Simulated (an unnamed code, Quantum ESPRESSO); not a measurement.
# The work function of Cu(100), 5 layers, one monolayer of P on bridge sites, level by level, part 3 of 7

How much energy does it take to lift an electron out of Cu(100), 5 layers, one monolayer of P on bridge sites, and how far do the settings matter?

Quantum ESPRESSO 7.5; plane-wave DFT, PBE, GBRV ultrasoft pseudopotentials; geometry and cross-check by the unnamed code with PAW datasets.

So far. Step 4 (Potential by pp.x): The vacuum is flat to 0.1 meV/Å, so its level is well defined. Inside the slab the curve depends on the local part of the pseudopotentials; only the vacuum level has a meaning of its own. Step 5 (Macroscopic average): Where the running mean is not flat inside, average.x's window, rounded to the grid, doesn't match the spacings there.

### 6. Density by pp.x

The density shows how far the electrons spill into the vacuum.

rho.in reads:

```
&inputpp
  prefix = 'scf'
  outdir = './out'
  filplot = 'rho.dat'
  plot_num = 0
/
```

The run is started by

```sh
$ OMP_NUM_THREADS=1 mpirun -n 4 pp.x -in rho.in > rho.out
```

Output:

```text
[banner, memory and clock lines left out]
Program POST-PROC v.7.5 starts

          URL

     ./out/scf.save/

     IMPORTANT: XC functional enforced from input :
     Exchange-correlation= PBE
                           (   1   4   3   4   0   0   0)
     Any further DFT definition will be discarded
     Please, verify this is what you really want

     negative rho (up, down):  1.298E-04 0.000E+00

     Adding external electric field

     Computed dipole along edir(3) :
        Dipole               -0.0161 Ry au,         -0.0410 Debye
        Dipole field         -0.0002 Ry au,

        Potential amp.        0.0167 Ry
        Total length         47.5667 bohr

     Calling punch_plot, plot_num =   0
     Writing data to file  rho.dat
     Message from routine chdens:
     namelist plot not found or invalid, exiting
```

Read from the output:

```
electrons by integration : 100.00 e
```

The valence density, planar mean oscillates, so the rows of the table below give means over windows of 1.86 Å about each position, cut where the curve ends. Its maxima inside the range that stand out by 2 % of the span (Å: e/Å³): 8.3: 4.29, 10.1: 4.28, 11.9: 4.30, 13.8: 4.32, 15.6: 4.30, 17.6: 0.423. Its minima: 9.2: 0.305, 11.0: 0.311, 12.8: 0.296, 14.7: 0.289, 16.5: 0.281.

Mean over planes. Valence density, planar mean against z; means over each step:

```tsv
z (Å)	valence density, planar mean (e/Å³)
4.65	2.6e-4
6.51	0.0316
8.37	1.55
10.23	1.58
12.09	1.58
13.95	1.57
15.81	1.56
17.67	0.350
19.53	0.0309
21.39	1.2e-4
```

Valence density in the ca plane at fractional y = 0.000, with atoms of Cu and P within 0.2 Å of it. It is the smooth field of the valence electrons, not physical close to the nuclei.

Values in e/Å³, 5 rows by 16 columns, each cell a mean:
```
 5  0  1 15  1  0  3 13  0  0  0  0  0  0  0  0
 0  0  0  1  0  0  0  1  1  1  0  0  0  0  0  0
 0  0  0  0  0  0  0  0  1  1  0  0  0  0  0  0
 1  0  0  3  0  0  1  3  1  1  0  0  0  0  0  0
10  0  1 31  1  0  6 27  0  0  0  0  0  0  0  0
```
Columns run along c (16.0 Å, from fractional 0.33 to 0.94 of the cell), rows up along a (2.6 Å). Atoms in or near the plane, at fractional coordinates: Cu at (0.45, 0.00), Cu at (0.59, 0.00), P at (0.67, 0.50).

The density integrates to 100.000 electrons, as the 100 of the input ask.

### 7. Projected density of states

Projections on atomic orbitals tell which layers and orbitals hold the states near the zero of energy.

pdos.in reads:

```
&projwfc
  prefix = 'scf'
  outdir = './out'
  filpdos = 'pdos'
  Emin = -4.119
  Emax = 7.881
  DeltaE = 0.1
  ngauss = 0
  degauss = 0.01
/
```

The run is started by

```sh
$ OMP_NUM_THREADS=1 mpirun -n 4 projwfc.x -in pdos.in > pdos.out
```

Output:

```text
[banner, memory and clock lines left out]
Program PROJWFC v.7.5 starts

          URL

     ./out/scf.save/

     IMPORTANT: XC functional enforced from input :
     Exchange-correlation= PBE
                           (   1   4   3   4   0   0   0)
     Any further DFT definition will be discarded
     Please, verify this is what you really want

     negative rho (up, down):  1.298E-04 0.000E+00

     Adding external electric field

     Computed dipole along edir(3) :
        Dipole               -0.0161 Ry au,         -0.0410 Debye
        Dipole field         -0.0002 Ry au,

        Potential amp.        0.0167 Ry
        Total length         47.5667 bohr

     Gaussian broadening (read from input): ngauss,degauss=   0    0.010000

     Calling projwave ....
     one sub-group per band group will be used

     linear algebra parallelized on   4 procs

  Problem Sizes
  natomwfc =           69
  nx       =           35
  nbnd     =           60
  nkstot   =           52
  npwx     =         1257
  nkb      =          108

     Atomic states used for projection
     (read from pseudopotential files):

     state #   1: atom   1 (Cu ), wfc  1 (l=0 m= 1)
     state #   2: atom   1 (Cu ), wfc  2 (l=1 m= 1)
     state #   3: atom   1 (Cu ), wfc  2 (l=1 m= 2)
     state #   4: atom   1 (Cu ), wfc  2 (l=1 m= 3)
     state #   5: atom   1 (Cu ), wfc  3 (l=2 m= 1)
     state #   6: atom   1 (Cu ), wfc  3 (l=2 m= 2)
     state #   7: atom   1 (Cu ), wfc  3 (l=2 m= 3)
     state #   8: atom   1 (Cu ), wfc  3 (l=2 m= 4)
     state #   9: atom   1 (Cu ), wfc  3 (l=2 m= 5)
     state #  10: atom   1 (Cu ), wfc  4 (l=0 m= 1)
     state #  11: atom   1 (Cu ), wfc  5 (l=1 m= 1)
     state #  12: atom   1 (Cu ), wfc  5 (l=1 m= 2)
     state #  13: atom   1 (Cu ), wfc  5 (l=1 m= 3)
     state #  14: atom   2 (Cu ), wfc  1 (l=0 m= 1)
     state #  15: atom   2 (Cu ), wfc  2 (l=1 m= 1)
     state #  16: atom   2 (Cu ), wfc  2 (l=1 m= 2)
     state #  17: atom   2 (Cu ), wfc  2 (l=1 m= 3)
     state #  18: atom   2 (Cu ), wfc  3 (l=2 m= 1)
     state #  19: atom   2 (Cu ), wfc  3 (l=2 m= 2)
     state #  20: atom   2 (Cu ), wfc  3 (l=2 m= 3)
     state #  21: atom   2 (Cu ), wfc  3 (l=2 m= 4)
     state #  22: atom   2 (Cu ), wfc  3 (l=2 m= 5)
     state #  23: atom   2 (Cu ), wfc  4 (l=0 m= 1)
     state #  24: atom   2 (Cu ), wfc  5 (l=1 m= 1)
     state #  25: atom   2 (Cu ), wfc  5 (l=1 m= 2)
     state #  26: atom   2 (Cu ), wfc  5 (l=1 m= 3)
     state #  27: atom   3 (Cu ), wfc  1 (l=0 m= 1)
     state #  28: atom   3 (Cu ), wfc  2 (l=1 m= 1)
     state #  29: atom   3 (Cu ), wfc  2 (l=1 m= 2)
     state #  30: atom   3 (Cu ), wfc  2 (l=1 m= 3)
     state #  31: atom   3 (Cu ), wfc  3 (l=2 m= 1)
     state #  32: atom   3 (Cu ), wfc  3 (l=2 m= 2)
     state #  33: atom   3 (Cu ), wfc  3 (l=2 m= 3)
     state #  34: atom   3 (Cu ), wfc  3 (l=2 m= 4)
     state #  35: atom   3 (Cu ), wfc  3 (l=2 m= 5)
     state #  36: atom   3 (Cu ), wfc  4 (l=0 m= 1)
     state #  37: atom   3 (Cu ), wfc  5 (l=1 m= 1)
     state #  38: atom   3 (Cu ), wfc  5 (l=1 m= 2)
     state #  39: atom   3 (Cu ), wfc  5 (l=1 m= 3)
     state #  40: atom   4 (Cu ), wfc  1 (l=0 m= 1)
     state #  41: atom   4 (Cu ), wfc  2 (l=1 m= 1)
     state #  42: atom   4 (Cu ), wfc  2 (l=1 m= 2)
     state #  43: atom   4 (Cu ), wfc  2 (l=1 m= 3)
     state #  44: atom   4 (Cu ), wfc  3 (l=2 m= 1)
     state #  45: atom   4 (Cu ), wfc  3 (l=2 m= 2)
     state #  46: atom   4 (Cu ), wfc  3 (l=2 m= 3)
     state #  47: atom   4 (Cu ), wfc  3 (l=2 m= 4)
     state #  48: atom   4 (Cu ), wfc  3 (l=2 m= 5)
     state #  49: atom   4 (Cu ), wfc  4 (l=0 m= 1)
     state #  50: atom   4 (Cu ), wfc  5 (l=1 m= 1)
     state #  51: atom   4 (Cu ), wfc  5 (l=1 m= 2)
     state #  52: atom   4 (Cu ), wfc  5 (l=1 m= 3)
     state #  53: atom   5 (Cu ), wfc  1 (l=0 m= 1)
     state #  54: atom   5 (Cu ), wfc  2 (l=1 m= 1)
     state #  55: atom   5 (Cu ), wfc  2 (l=1 m= 2)
     state #  56: atom   5 (Cu ), wfc  2 (l=1 m= 3)
     state #  57: atom   5 (Cu ), wfc  3 (l=2 m= 1)
     state #  58: atom   5 (Cu ), wfc  3 (l=2 m= 2)
     state #  59: atom   5 (Cu ), wfc  3 (l=2 m= 3)
     state #  60: atom   5 (Cu ), wfc  3 (l=2 m= 4)
     state #  61: atom   5 (Cu ), wfc  3 (l=2 m= 5)
     state #  62: atom   5 (Cu ), wfc  4 (l=0 m= 1)
     state #  63: atom   5 (Cu ), wfc  5 (l=1 m= 1)
     state #  64: atom   5 (Cu ), wfc  5 (l=1 m= 2)
     state #  65: atom   5 (Cu ), wfc  5 (l=1 m= 3)
     state #  66: atom   6 (P  ), wfc  1 (l=0 m= 1)
     state #  67: atom   6 (P  ), wfc  2 (l=1 m= 1)
     state #  68: atom   6 (P  ), wfc  2 (l=1 m= 2)
     state #  69: atom   6 (P  ), wfc  2 (l=1 m= 3)

[... projections of each state ...]
Lowdin Charges:

     Atom #   1: total charge =  18.8577, s =  2.5319,
     Atom #   1: total charge =  18.8577, p =  6.8858, pz=  2.2172, px=  2.3328, py=  2.3358,
     Atom #   1: total charge =  18.8577, d =  9.4401, dz2=  1.9118, dxz=  1.8892, dyz=  1.8890, dx2-y2=  1.8499, dxy=  1.9002,
     Atom #   2: total charge =  18.9585, s =  2.4592,
     Atom #   2: total charge =  18.9585, p =  7.1307, pz=  2.3916, px=  2.3695, py=  2.3696,
     Atom #   2: total charge =  18.9585, d =  9.3686, dz2=  1.8848, dxz=  1.8644, dyz=  1.8654, dx2-y2=  1.8521, dxy=  1.9020,
     Atom #   3: total charge =  18.9227, s =  2.4556,
     Atom #   3: total charge =  18.9227, p =  7.0996, pz=  2.3635, px=  2.3681, py=  2.3680,
     Atom #   3: total charge =  18.9227, d =  9.3674, dz2=  1.8984, dxz=  1.8578, dyz=  1.8562, dx2-y2=  1.8582, dxy=  1.8969,
     Atom #   4: total charge =  18.9439, s =  2.4596,
     Atom #   4: total charge =  18.9439, p =  7.1176, pz=  2.3717, px=  2.3685, py=  2.3774,
     Atom #   4: total charge =  18.9439, d =  9.3667, dz2=  1.9002, dxz=  1.8520, dyz=  1.8567, dx2-y2=  1.8575, dxy=  1.9004,
     Atom #   5: total charge =  19.0766, s =  2.4967,
     Atom #   5: total charge =  19.0766, p =  7.2022, pz=  2.4431, px=  2.4179, py=  2.3412,
     Atom #   5: total charge =  19.0766, d =  9.3777, dz2=  1.8785, dxz=  1.8090, dyz=  1.9002, dx2-y2=  1.8666, dxy=  1.9235,
     Atom #   6: total charge =   4.7308, s =  1.6146,
     Atom #   6: total charge =   4.7308, p =  3.1162, pz=  1.1768, px=  0.9467, py=  0.9926,
     Atom #   6: total charge =   4.7308, d =  0.0000, dz2=  0.0000, dxz=  0.0000, dyz=  0.0000, dx2-y2=  0.0000, dxy=  0.0000,
     Spilling Parameter:   0.0051
```

Read from the output:

- spilling of the projection: 0.0051

Projected DOS an atom over height of the atomic layer and energy from the Fermi level. Columns are the atomic layers from the bottom up.

Ten even steps from '0' (0.04 states/eV) to '9' (5.87 states/eV), each cell a mean:
```
000000
000000
000001
000001
000000
000000
321100
966620
855640
654450
456670
244450
143351
132230
011110
000000
000000
000000
000000
000000
000000
000000
```
Columns: height of the atomic layer (Å) from 8.3 to 17.6 (not evenly spaced); rows upwards: energy from the Fermi level (eV) from -8.00 to 1.50.

The atomic orbitals miss 0.5 % of the occupied states; for empty states the projections can miss much more.

### 8. Ground state: open boundaries by the effective screening medium

The effective screening medium with bc1 puts vacuum on both sides and removes the images along the normal. The slab must sit about z = 0, symmetry is kept, and the .esm1 file holds the planar potential.

esm.in reads:

```
&control
  prefix = 'esm'
  outdir = './out'
  pseudo_dir = './pseudo'
  calculation = 'scf'
  tprnfor = .true.
/
&system
  ibrav = 0
  nat = 6
  ntyp = 2
  ecutwfc = 40
  ecutrho = 200
  occupations = 'smearing'
  smearing = 'mv'
  degauss = 0.02
  assume_isolated = 'esm'
  esm_bc = 'bc1'
/
&electrons
  conv_thr = 1e-07
  mixing_beta = 0.4
  electron_maxstep = 120
  mixing_mode = 'local-TF'
/
ATOMIC_SPECIES
  Cu  63.5460  cu_pbe_v1.2.uspp.F.UPF
  P   30.9738  p_pbe_v1.5.uspp.F.UPF
CELL_PARAMETERS angstrom
  2.55265548010000 0.00000000000000 0.00000000000000
  0.00000000000000 2.55265548010000 0.00000000000000
  0.00000000000000 0.00000000000000 26.22000000000000
ATOMIC_POSITIONS crystal
  Cu  0.000000000000 0.000000000000 -0.177398544152
  Cu  0.500000000000 0.500000000000 -0.108557964452
  Cu  0.000000000000 0.000000000000 -0.039717384752
  Cu  0.500000000000 0.500000000000 0.030043353638
  Cu  0.000000000000 0.000000000000 0.100650373763
  P   0.500000000000 0.000000000000 0.177398544152
K_POINTS automatic
  10 10 1 0 0 0
```

The run is started by

```sh
$ OMP_NUM_THREADS=1 mpirun -n 4 pw.x -nk 4 -in esm.in > esm.out
```

Output:

```text
[banner, memory and clock lines left out]
Program PWSCF v.7.5 starts
[citation notice left out]

[...]
Message from routine setup:
[...]
bravais-lattice index     =            0
     lattice parameter (alat)  =       4.8238  a.u.
     unit-cell volume          =    1152.9586 (a.u.)^3
     number of atoms/cell      =            6
     number of atomic types    =            2
     number of electrons       =       100.00
     number of Kohn-Sham states=           60
     kinetic-energy cutoff     =      40.0000  Ry
     charge density cutoff     =     200.0000  Ry
     scf convergence threshold =      1.0E-07
     mixing beta               =       0.4000
     number of iterations used =            8  local-TF  mixing
     Exchange-correlation=  SLA  PW   PBX  PBC
                           (   1   4   3   4   0   0   0)

     Effective Screening Medium Method
     Boundary Conditions: Vacuum-Slab-Vacuum
     total charge in unit cell        =   0.0000
     grid points for fit at edges     =        4

[...]
PseudoPot. # 1 for Cu read from file:
     ./pseudo/cu_pbe_v1.2.uspp.F.UPF
     Pseudo is Ultrasoft + core correction, Zval = 19.0
     Generated by new atomic code, or converted to UPF format
     Using radial grid of  867 points,  6 beta functions with:
                l(1) =   0
                l(2) =   0
                l(3) =   1
                l(4) =   1
                l(5) =   2
                l(6) =   2
     Q(r) pseudized with  8 coefficients,  rinner =    1.150   1.150   1.150
                                                       1.150   1.150

     PseudoPot. # 2 for P  read from file:
     ./pseudo/p_pbe_v1.5.uspp.F.UPF
     Pseudo is Ultrasoft + core correction, Zval =  5.0
     Generated by new atomic code, or converted to UPF format
     Using radial grid of  903 points,  6 beta functions with:
                l(1) =   0
                l(2) =   0
                l(3) =   1
                l(4) =   1
                l(5) =   2
                l(6) =   2
     Q(r) pseudized with  8 coefficients,  rinner =    1.300   1.300   1.300
                                                       1.300   1.300

     atomic species   valence    mass     pseudopotential
     Cu               19.00    63.54600     Cu( 1.00)
     P                 5.00    30.97380     P ( 1.00)

      4 Sym. Ops. (no inversion) found

[...]
number of k points=    36  Marzari-Vanderbilt smearing, width (Ry)=  0.0200
[...]
Dense  grid:    55099 G-vectors     FFT dimensions: (  24,  24, 225)

     Smooth grid:    39483 G-vectors     FFT dimensions: (  20,  20, 200)

     Initial potential from superposition of free atoms

     starting charge      94.9998, renormalised to     100.0000

     negative rho (up, down):  1.440E-04 0.000E+00
     Starting wfcs are   69 randomized atomic wfcs

     Self-consistent Calculation

     iteration #  1     ecut=    40.00 Ry     beta= 0.40
     Davidson diagonalization with overlap
     c_bands:  1 eigenvalues not converged
     c_bands:  2 eigenvalues not converged
     c_bands:  4 eigenvalues not converged
     c_bands:  5 eigenvalues not converged
     ethr =  1.00E-02,  avg # of iterations = 23.8

     negative rho (up, down):  2.008E-01 0.000E+00

     total energy              =   -1969.55071970 Ry
     estimated scf accuracy    <    1358.40344881 Ry

     iteration #  2     ecut=    40.00 Ry     beta= 0.40
[...]
c_bands:  1 eigenvalues not converged
     c_bands:  3 eigenvalues not converged
     c_bands:  5 eigenvalues not converged
     c_bands:  4 eigenvalues not converged
[...]
negative rho (up, down):  1.777E-01 0.000E+00

[...]
total energy              =   -1960.44084599 Ry
     estimated scf accuracy    <    1345.62897677 Ry

     iteration #  3     ecut=    40.00 Ry     beta= 0.40
[...]
c_bands:  2 eigenvalues not converged
     c_bands:  2 eigenvalues not converged
     c_bands:  3 eigenvalues not converged
[...]
negative rho (up, down):  1.805E-01 0.000E+00

[...]
total energy              =   -2042.85866125 Ry
     estimated scf accuracy    <     284.16644889 Ry

     iteration #  4     ecut=    40.00 Ry     beta= 0.40
[...]
negative rho (up, down):  3.482E-01 0.000E+00

[...]
total energy              =   -2038.22395896 Ry
     estimated scf accuracy    <     298.02198811 Ry

     iteration #  5     ecut=    40.00 Ry     beta= 0.40
[...]
negative rho (up, down):  2.467E-01 0.000E+00

[...]
total energy              =   -2038.01298882 Ry
     estimated scf accuracy    <     211.56870934 Ry

     iteration #  6     ecut=    40.00 Ry     beta= 0.40
[...]
negative rho (up, down):  4.014E-01 0.000E+00

[...]
total energy              =   -2032.24664402 Ry
     estimated scf accuracy    <     187.70371069 Ry

[...]
iteration # 53     ecut=    40.00 Ry     beta= 0.40
[...]
c_bands:  1 eigenvalues not converged
     c_bands:  1 eigenvalues not converged
[...]
negative rho (up, down):  7.290E-05 0.000E+00

[...]
total energy              =   -2034.35157790 Ry
     estimated scf accuracy    <       0.00000190 Ry

     iteration # 54     ecut=    40.00 Ry     beta= 0.40
[...]
c_bands:  1 eigenvalues not converged
     c_bands:  2 eigenvalues not converged
     c_bands:  1 eigenvalues not converged
     c_bands:  2 eigenvalues not converged
[...]
negative rho (up, down):  8.306E-05 0.000E+00

[...]
total energy              =   -2034.35146104 Ry
     estimated scf accuracy    <       0.00000046 Ry

     iteration # 55     ecut=    40.00 Ry     beta= 0.40
[...]
c_bands:  1 eigenvalues not converged
     c_bands:  1 eigenvalues not converged
[...]
negative rho (up, down):  1.145E-04 0.000E+00

[...]
total energy              =   -2034.35126773 Ry
     estimated scf accuracy    <       0.00000023 Ry

     iteration # 56     ecut=    40.00 Ry     beta= 0.40
[...]
c_bands:  1 eigenvalues not converged
[...]
negative rho (up, down):  1.295E-04 0.000E+00

[...]
End of self-consistent calculation

          k = 0.0000 0.0000 0.0000 (  4879 PWs)   bands (ev):

  -117.5179-117.2010-117.1689-117.1591-116.7417 -74.9706 -74.8917 -74.8006
   -74.6077 -74.5729 -74.5642 -74.5641 -74.5316 -74.5262 -74.5261 -74.5116
   -74.5074 -74.1248 -74.1242 -74.1146 -18.7070 -13.6408 -12.5937 -11.2163
    -9.9720  -9.4455  -8.9998  -8.8413  -8.6545  -8.3370  -7.9350  -7.6696
    -7.6417  -7.5700  -7.4031  -7.3570  -7.1976  -7.0512  -6.9556  -6.9252
    -6.8527  -6.8387  -6.7092  -6.5168  -6.4612  -6.4489  -6.3242  -6.1164
    -6.1148  -6.0798  -6.0299  -4.0039  -1.1738  -0.3917   0.2852   0.5822
     0.6300   0.8029   2.0807   2.8496

          k = 0.0000 0.1000 0.0000 (  4869 PWs)   bands (ev):

  -117.5174-117.2005-117.1682-117.1588-116.7412 -74.9701 -74.8912 -74.8062
   -74.6064 -74.5762 -74.5671 -74.5635 -74.5389 -74.5256 -74.5241 -74.5166
   -74.5075 -74.1297 -74.1244 -74.1142 -18.5037 -13.4016 -12.3685 -11.0154
    -9.8109  -9.3145  -8.9268  -8.7591  -8.5865  -8.3047  -7.9208  -7.6788
    -7.6179  -7.5674  -7.4506  -7.4000  -7.3931  -7.0427  -7.0311  -6.8999
    -6.8928  -6.8081  -6.7014  -6.6544  -6.6370  -6.4177  -6.3611  -6.3401
    -6.1599  -6.0774  -5.4489  -3.5312  -1.6362  -0.8429  -0.1625   0.5337
     0.7327   1.0195   2.3164   3.0353

[...]
the Fermi energy is    -4.6449 ev

!    total energy              =   -2034.35116393 Ry
     estimated scf accuracy    <       0.00000005 Ry
     smearing contrib. (-TS)   =      -0.00061310 Ry
     internal energy E=F+TS    =   -2034.35055083 Ry

     The total energy is F=E-TS. E is the sum of the following terms:
     one-electron contribution =   31710.39113157 Ry
     hartree contribution      =  -15869.73686077 Ry
     xc contribution           =    -199.86527672 Ry
     ewald contribution        =  -17675.13954491 Ry

     convergence has been achieved in  56 iterations

     negative rho (up, down):  1.295E-04 0.000E+00

     Forces acting on atoms (cartesian axes, Ry/au):

     atom    1 type  1   force =     0.00000000    0.00000000    0.00375632
     atom    2 type  1   force =     0.00000000    0.00000000   -0.00738345
     atom    3 type  1   force =     0.00000000    0.00000000    0.00446442
     atom    4 type  1   force =     0.00000000    0.00000000    0.00010084
     atom    5 type  1   force =     0.00000000    0.00000000    0.00222074
     atom    6 type  2   force =     0.00000000    0.00000000    0.00002936

     Total force =     0.009669     Total SCF correction =     0.003691
     SCF correction compared to forces is large: reduce conv_thr to get better values

[...]
```

Read from the output:

| Property | Result |
| --- | --- |
| free energy | -27678.7576 eV |
| Fermi energy | -4.645 eV |
| vacuum line at the lower end of the cell, over the Fermi level | 4.543 eV |
| vacuum line at the upper end of the cell, over the Fermi level | 4.747 eV |

The potential energy, planar mean oscillates, so the rows of the table below give means over windows of 1.86 Å about each position, cut where the curve ends. Its maxima inside the range that stand out by 2 % of the span (Å: eV): -3.7: -1.60, -2.0: -1.71, -0.1: -1.43, 1.8: -1.36, 3.6: -0.930. Its minima: -4.7: -20.4, -2.8: -20.5, -1.1: -20.6, 0.8: -20.5, 2.7: -20.7, 4.7: -20.3.

Electrostatic potential energy of an electron; zero at the Fermi level. Potential energy, planar mean against z; means over each step:

```tsv
z (Å)	potential energy, planar mean (eV)
-12.12	4.54
-10.26	4.54
-8.40	4.54
-6.54	3.89
-4.68	-9.24
-2.82	-9.86
-0.96	-9.75
0.90	-9.70
2.76	-9.81
4.62	-10.7
6.48	3.90
8.34	4.74
10.20	4.75
12.06	4.75
```

The vacuum levels are read from the outermost 0.7 Å of the cell on either side.

The run needed 56 iterations to bring the estimated error under 1e-07 Ry; the largest force on any atom, held or free, is 0.19 eV/Å.

The upper level is 4.747 eV against 4.763 eV from the periodic run.

(Part 3 of 7 ends here.)

[Logs are printed without paths, hosts, clocks, repeated set-up lines and the standing remarks that a program may print on its own settings, such as how far it seeks lower states.]

[Hosts, paths, dates, database ids (printed as entryN), source tags and the programs' standing remarks are cut or masked in the printed files.]

[Maps of the electrostatic potential energy from the unnamed code leave out the sawtooth potential of an applied field or a dipole correction, so their vacuum need not be flat; planar profiles and work functions include it.]
